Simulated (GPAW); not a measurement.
# Work function of 1T-ZrS2 monolayer at several levels, part 2 of 2

Wanted: work functions and dipole of 1T-ZrS2 monolayer, with the cost of each level. Where a layer proves gapped, the work function hangs on where the smearing puts the Fermi level, and the band edges take its place.

GPAW 26.7.0; GPAW, PAW setups; layer in a repeated cell with vacuum, relaxation of atoms and in-plane cell (the session's first sound run).

So far, upper work function (eV): step 3 (plane waves, PBE) 5.89; step 4 (LDA) 6.11; step 5 (RPBE) 5.81; step 6 (revPBE) 5.80.

### Step 7. OptPBE vdW: xc = "optPBE-vdW"

Level of this step: GPAW, PAW setups; slab in vacuum (GPAW).

The same geometry under optPBE-vdW, to see how far the functional moves the levels against the vacuum (the van der Waals functionals take revPBE setups).

Contents of run.py:

```python
import json
import numpy as np
from ase import Atoms
from gpaw import GPAW, PW

slab = Atoms(
    ['S', 'Zr', 'S'],
    positions=[
        [1.84068, 1.06271, 9.00000],
        [0.00000, -0.00000, 10.44814],
        [-0.00000, 2.12544, 11.89627]],
    cell=[[3.68136, -0.0, 0.0], [-1.84068, 3.18815, 0.0], [0.0, 0.0, 20.8963]],
    pbc=[True, True, False])

slab.calc = GPAW(mode=PW(400), xc='optPBE-vdW', kpts={'size': (9, 9, 1), 'gamma': True},
                 occupations={'name': 'fermi-dirac', 'width': 0.05}, nbands='160%',
                 convergence={'density': 1e-05}, maxiter=200,
                 poissonsolver={'dipolelayer': 'xy'},
                 symmetry={'tolerance': 1e-3}, txt='slab.txt')
result = {}
energy = slab.get_potential_energy()
fermi = slab.calc.get_fermi_level()
v = slab.calc.get_electrostatic_potential().mean((0, 1)) - fermi
n = slab.calc.get_pseudo_density().mean((0, 1))
L = slab.cell[2, 2]
z = np.arange(len(v)) * L / len(v)
low, high = slab.positions[:, 2].min(), slab.positions[:, 2].max()
below, above = np.interp([low - 6.8, high + 6.8], z, v)
slopes = [np.interp(x, z, np.gradient(v, z)) for x in (low - 6.8, high + 6.8)]
eps = np.array([[slab.calc.get_eigenvalues(k, s) for k in range(len(slab.calc.get_ibz_k_points()))]
                for s in range(slab.calc.get_number_of_spins())]) - fermi
top, bottom = eps[eps < 0].max(), eps[eps > 0].min()
dipole = slab.get_dipole_moment()[2]
print(f'energy {energy:.4f} eV, Fermi level {fermi:.4f} eV, dipole {dipole:.5f} e A')
print(f'potential 6.8 A off the faces, from the Fermi level: lower {below:.4f} eV, upper {above:.4f} eV')
print(f'slope of the potential there: lower {slopes[0]:.5f}, upper {slopes[1]:.5f} eV/A')
print(f'nearest levels on the mesh: {top:.4f} and {bottom:.4f} eV')
print('magnetic moment', round(slab.get_magnetic_moment(), 3))
result.update(energy=energy, fermi=fermi, dipole=dipole, below=below, above=above, slopes=slopes, edges=[top, bottom],
              z=z.tolist(), v=v.tolist(), n=n.tolist(), positions=slab.positions.tolist(),
              forces=slab.get_forces(apply_constraint=False).tolist(), moments=slab.get_magnetic_moments().tolist())
json.dump(result, open('result.json', 'w'))
```

Launch:

```bash
> OMP_NUM_THREADS=1 OPENBLAS_NUM_THREADS=1 python run.py
```

What it wrote:

```text
energy -44.5235 eV, Fermi level -2.8689 eV, dipole -0.00026 e A
potential 6.8 A off the faces, from the Fermi level: lower 6.0821 eV, upper 6.0862 eV
slope of the potential there: lower -0.00001, upper 0.00001 eV/A
nearest levels on the mesh: -0.6029 and 0.6600 eV
magnetic moment 0.0
```

Elapsed: 25 s, on 1 thread of Arm Neoverse V2, shared host; peak memory 0.36 GiB.

This step gave:

| Quantity | Value |
| --- | --- |
| levels nearest the Fermi level on the mesh | -0.6029, 0.6600 eV from the Fermi level |
| upper work function | 6.086 eV |
| lower work function | 6.082 eV |
| upper ionisation energy | 6.689 eV |

The electrostatic potential energy of an electron (without an applied field's), less the Fermi level, planar mean by z:

z (Å), electrostatic potential energy of an electron (without an applied field's), less the Fermi level, planar mean (eV) and a bar from the least value:
```
      0.0        6.1 ##############################
      0.5        6.1 ##############################
      1.0        6.1 ##############################
      1.5        6.1 ##############################
      2.0        6.1 ##############################
      2.5        6.1 ##############################
      3.0        6.1 ##############################
      3.5        6.1 ##############################
      4.0        6.1 ##############################
      4.5        6.1 ##############################
      5.0        6.1 ##############################
      5.5        6.1 ##############################
      6.0        6.1 ##############################
      6.5        6.1 ##############################
      7.0        6.0 ##############################
      7.5        5.7 #############################
      8.0        4.3 ############################
      8.5       -1.7 ####################
      9.0      -13.0 #####
      9.5       -6.4 ##############
     10.0      -10.3 ########
     10.5      -16.8 
     11.0       -8.4 ###########
     11.5       -7.7 ############
     12.0      -11.8 ######
     12.5        0.3 ######################
     13.0        4.8 ############################
     13.5        5.8 ##############################
     14.0        6.0 ##############################
     14.5        6.1 ##############################
     15.0        6.1 ##############################
     15.5        6.1 ##############################
     16.0        6.1 ##############################
     16.5        6.1 ##############################
     17.0        6.1 ##############################
     17.5        6.1 ##############################
     18.0        6.1 ##############################
     18.5        6.1 ##############################
     19.0        6.1 ##############################
     19.5        6.1 ##############################
     20.0        6.1 ##############################
     20.5        6.1 ##############################
```

The highest filled level lies 0.603 eV under the Fermi level, so the ionisation energy from the upper face is 6.086 + 0.603 = 6.689 eV, against 6.470 eV in the base run.

### Step 8. Self-consistent run: xc = "vdW-DF2"

The same geometry under vdW-DF2, to see how far the functional moves the levels against the vacuum (the van der Waals functionals take revPBE setups).

run.py: that of step 7 with these lines changed.

```diff
@@ -14,3 +14,3 @@
 
-slab.calc = GPAW(mode=PW(400), xc='optPBE-vdW', kpts={'size': (9, 9, 1), 'gamma': True},
+slab.calc = GPAW(mode=PW(400), xc='vdW-DF2', kpts={'size': (9, 9, 1), 'gamma': True},
                  occupations={'name': 'fermi-dirac', 'width': 0.05}, nbands='160%',
```

What it wrote:

```text
energy -153.4420 eV, Fermi level -2.9585 eV, dipole -0.00026 e A
potential 6.8 A off the faces, from the Fermi level: lower 6.2168 eV, upper 6.2209 eV
slope of the potential there: lower -0.00001, upper 0.00001 eV/A
nearest levels on the mesh: -0.6286 and 0.6857 eV
magnetic moment 0.0
```

The job ended after 26 s (1 thread; peak memory 0.36 GiB).

Numbers from this step:

| Item | Value |
| --- | --- |
| levels nearest the Fermi level on the mesh | -0.6286, 0.6857 eV from the Fermi level |
| upper work function | 6.221 eV |
| lower work function | 6.217 eV |
| upper ionisation energy | 6.850 eV |

The highest filled level lies 0.629 eV under the Fermi level, so the ionisation energy from the upper face is 6.221 + 0.629 = 6.850 eV, against 6.470 eV in the base run.

### Step 9. Real-space grid: mode = "fd"

A real-space grid is a second complete basis, so it checks the plane-wave result.

run.py: that of step 8 with these lines changed.

```diff
@@ -3,3 +3,3 @@
 from ase import Atoms
-from gpaw import GPAW, PW
+from gpaw import GPAW
 
@@ -14,3 +14,3 @@
 
-slab.calc = GPAW(mode=PW(400), xc='vdW-DF2', kpts={'size': (9, 9, 1), 'gamma': True},
+slab.calc = GPAW(mode='fd', h=0.18, xc='PBE', kpts={'size': (9, 9, 1), 'gamma': True},
                  occupations={'name': 'fermi-dirac', 'width': 0.05}, nbands='160%',
```

What it wrote:

```text
energy -20.1811 eV, Fermi level -5.8871 eV, dipole -0.00027 e A
potential 6.8 A off the faces, from the Fermi level: lower 5.8850 eV, upper 5.8891 eV
slope of the potential there: lower -0.00000, upper 0.00000 eV/A
nearest levels on the mesh: -0.5794 and 0.6370 eV
magnetic moment 0.0
```

Run time: 47 s. Hardware: 1 thread; peak memory 0.36 GiB.

Numbers from this step:

| Quantity | Value |
| --- | --- |
| dipole along the normal | -2.65e-4 e·Å |
| levels nearest the Fermi level on the mesh | -0.5794, 0.6370 eV from the Fermi level |
| upper work function | 5.889 eV |
| lower work function | 5.885 eV |
| upper ionisation energy | 6.468 eV |

The highest filled level lies 0.579 eV under the Fermi level, so the ionisation energy from the upper face is 5.889 + 0.579 = 6.468 eV, against 6.470 eV in the base run.

### Step 10. Atomic orbitals: mode = "lcao"

Atom-centred orbitals end a few angstrom from the surface, which tests how much the density's tail matters.

run.py: that of step 9 with these lines changed.

```diff
@@ -14,4 +14,4 @@
 
-slab.calc = GPAW(mode='fd', h=0.18, xc='PBE', kpts={'size': (9, 9, 1), 'gamma': True},
-                 occupations={'name': 'fermi-dirac', 'width': 0.05}, nbands='160%',
+slab.calc = GPAW(mode='lcao', basis='dzp', h=0.18, xc='PBE', kpts={'size': (9, 9, 1), 'gamma': True},
+                 occupations={'name': 'fermi-dirac', 'width': 0.05}, nbands='120%',
                  convergence={'density': 1e-05}, maxiter=200,
```

What it wrote:

```text
energy -19.4095 eV, Fermi level -5.9026 eV, dipole -0.00027 e A
potential 6.8 A off the faces, from the Fermi level: lower 5.9006 eV, upper 5.9046 eV
slope of the potential there: lower 0.00000, upper 0.00000 eV/A
nearest levels on the mesh: -0.5197 and 0.5774 eV
magnetic moment 0.0
```

It took 31 s on 1 thread; peak memory 0.24 GiB.

This step gave:

```
levels nearest the Fermi level on the mesh : -0.5197, 0.5774 eV from the Fermi level
upper work function                        : 5.905 eV
lower work function                        : 5.901 eV
upper ionisation energy                    : 6.424 eV
```

The highest filled level lies 0.520 eV under the Fermi level, so the ionisation energy from the upper face is 5.905 + 0.520 = 6.424 eV, against 6.470 eV in the base run.

### Step 11. All levels side by side

Times are for 1 thread of Arm Neoverse V2, shared host. The runs compared:

| no. | run | upper ionisation energy (eV) | time | memory (GiB) |
| --- | --- | --- | --- | --- |
| 1 | pw | 6.470 | 18 s | 0.2 |
| 2 | LDA | 6.628 | 17 s | 0.19 |
| 3 | RPBE | 6.410 | 18 s | 0.2 |
| 4 | revPBE | 6.401 | 18 s | 0.2 |
| 5 | optPBE vdW | 6.689 | 25 s | 0.36 |
| 6 | vdW DF2 | 6.850 | 26 s | 0.36 |
| 7 | fd | 6.468 | 47 s | 0.36 |
| 8 | lcao | 6.424 | 31 s | 0.24 |

### Step 12. Side by side

Results and costs are gathered.

This step: comparison of work functions, dipole and cost (GPAW 26.7.0).

Ladder, by row:

| step | code | work function, upper (eV) | work function, lower (eV) | dipole (e Å) | wall time (s) | peak memory (GiB) | threads |
| --- | --- | --- | --- | --- | --- | --- | --- |
| pw | GPAW | 5.89 | 5.886 | -2.59e-4 | 18.17 | 0.2 | 1 |
| LDA | GPAW | 6.107 | 6.103 | -2.59e-4 | 16.8 | 0.19 | 1 |
| RPBE | GPAW | 5.805 | 5.801 | -2.59e-4 | 18.3 | 0.2 | 1 |
| revPBE | GPAW | 5.803 | 5.799 | -2.59e-4 | 18.35 | 0.2 | 1 |
| optPBE-vdW | GPAW | 6.086 | 6.082 | -2.59e-4 | 25.49 | 0.36 | 1 |
| vdW-DF2 | GPAW | 6.221 | 6.217 | -2.59e-4 | 26.32 | 0.36 | 1 |
| fd | GPAW | 5.889 | 5.885 | -2.65e-4 | 47.42 | 0.36 | 1 |
| lcao | GPAW | 5.905 | 5.901 | -2.65e-4 | 31.04 | 0.24 | 1 |

### Step 13. A changed run

One more run, with changed settings.

This step: GPAW, PAW setups; slab in vacuum (GPAW 26.7.0).

run.py: that of step 10 with these lines changed.

```diff
@@ -3,3 +3,3 @@
 from ase import Atoms
-from gpaw import GPAW
+from gpaw import GPAW, PW
 
@@ -14,5 +14,5 @@
 
-slab.calc = GPAW(mode='lcao', basis='dzp', h=0.18, xc='PBE', kpts={'size': (9, 9, 1), 'gamma': True},
-                 occupations={'name': 'fermi-dirac', 'width': 0.05}, nbands='120%',
-                 convergence={'density': 1e-05}, maxiter=200,
+slab.calc = GPAW(mode=PW(400), xc='PBE', kpts={'size': (9, 9, 1), 'gamma': True},
+                 occupations={'name': 'fermi-dirac', 'width': 0.05}, nbands='100%',
+                 convergence={'density': 1e-05}, maxiter=100,
                  poissonsolver={'dipolelayer': 'xy'},
```

What it wrote:

```text
ValueError: zero-size array to reduction operation minimum which has no identity
```

Elapsed: 14 s, on 1 thread; peak memory 0.19 GiB.

The run ended with an error.

The program's message: “ValueError: zero-size array to reduction operation minimum which has no identity”

The change that led to it: nbands = "100 % of the filled bands".

### Step 14. Summary of results

| Quantity | Value |
| --- | --- |
| work function, both faces (Fermi level placed in the gap by the smearing) | 5.89 eV |
| ionisation energy from the upper face (highest filled level on the mesh) | 6.47 eV |
| electron affinity from the upper face (lowest empty Kohn-Sham level on the mesh) | 5.25 eV |
| dipole along the normal | -2.6e-4 e Å |

In words: With plane waves and PBE the ionisation energy from the upper face is 6.47 eV and the Kohn-Sham electron affinity 5.25 eV. The levels nearest the Fermi level on the mesh lie 1.22 eV apart, so the slab is gapped there: the smearing puts the Fermi level inside the gap, and from either face the ionisation energy is the work function plus 0.58 eV. Both are Kohn-Sham levels on the mesh, and semilocal gaps are too small, so the affinity tends to come out too large and the ionisation energy too small. Work functions of a gapped slab move with the place of the Fermi level in the gap; over the runs without a planted fault the highest filled level on the mesh lies 6.40 (revPBE) to 6.85 eV (vdW-DF2) under the upper vacuum level. The small printed dipole stands for a step of 4.0 meV from the lower to the upper face, and the probes find 4.1 meV; values this small are near the numerical noise of both. The layer's cell and atoms come from the relaxation; spin-orbit coupling and temperature are left out.

[Logs are printed without paths, hosts, clocks, repeated set-up lines and the standing remarks that a program may print on its own settings, such as how far it seeks lower states.]

[Hosts, paths, dates, database ids (printed as entryN), source tags and the programs' standing remarks are cut or masked in the printed files.]
